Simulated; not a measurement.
**MgPdS3: relaxing a made-up structure**

Symmetry: Pm-3m, No. 221, cubic system. The conventional cell has a = 4.688 Å, b = 4.688 Å, c = 4.688 Å, α = 90.00°, β = 90.00°, γ = 90.00°. Pd has 6 S at 2.34 Å nearest. Nearest to S lie 2 Pd at 2.34 Å. Nearest to Mg lie 12 S at 3.32 Å. Farther neighbours and most contacts between anions are not listed.

```
Pd S Mg
1.0
     4.68846    0.00000    0.00000
     0.00000    4.68846    0.00000
     0.00000    0.00000    4.68846
Pd S Mg
1 3 1
Direct
  0.50000 0.50000 0.50000
  0.50000 0.00000 0.50000
  0.00000 0.50000 0.50000
  0.50000 0.50000 0.00000
  0.00000 0.00000 0.00000
```

```yaml
method: DFT, r2SCAN, plane-wave PAW, files of the set soft_1, scalar-relativistic, no spin, cell and ions relaxed at zero pressure; PAW set soft_1
program: unnamed code
settings: cutoff 500 eV, 6×6×6 k-mesh, Fermi-Dirac occupations, smearing width 0.05 eV, PAW set soft 1
cost: 1 run, 9.9 s in all on 4 threads of Arm Neoverse V2, shared host (the runs of this entry)
notes: The runs have no spin, and magnetism wasn’t tested.
space_group_relaxed: Pm-3m
conventional_cell: a = 4.688, b = 4.688, c = 4.688 Å; α = 90.0°, β = 90.0°, γ = 90.0°
volume_per_atom: 20.61 Å³ (guess 16.82)
```

MgPdS3 relaxes to Pm-3m with a = 4.688, b = 4.688 and c = 4.688 Å. The guessed volume was 18 % too small.

**CdPd3C, from a guessed structure to a relaxed one**

Symmetry: Pm-3m, No. 221, cubic system. Conventional cell: a = 4.159 Å, b = 4.159 Å, c = 4.159 Å, α = 90.00°, β = 90.00°, γ = 90.00°. Cd has 12 Pd at 2.94 Å nearest. Nearest to Pd lie 2 C at 2.08 Å and 8 Pd at 2.94 Å and 4 Cd at 2.94 Å. C has 6 Pd at 2.08 Å nearest. Farther neighbours are not listed.

```yaml
method: DFT, r2SCAN, plane-wave PAW, files of the set soft_1, scalar-relativistic, no spin, cell and ions relaxed at zero pressure; PAW set soft_1
program: unnamed code
settings: cutoff 500 eV, 7×7×7 k-mesh, Fermi-Dirac occupations, smearing width 0.05 eV, PAW set soft 1
cost: 1 run, 28 s in all on 4 threads of Arm Neoverse V2, shared host (the runs of this entry)
notes: The runs have no spin, and magnetism wasn’t tested.
space_group_relaxed: Pm-3m
conventional_cell: a = 4.159, b = 4.159, c = 4.159 Å; α = 90.0°, β = 90.0°, γ = 90.0°
volume_per_atom: 14.39 Å³ (guess 13.49)
```

CdPd3C relaxes to Pm-3m with a = 4.159, b = 4.159 and c = 4.159 Å. The guessed volume was 6 % too small.

[Logs are printed without paths, hosts, clocks, repeated set-up lines and the standing remarks that a program may print on its own settings, such as how far it seeks lower states.]

[Hosts, paths, dates, database ids (printed as entryN), source tags and the programs' standing remarks are cut or masked in the printed files.]
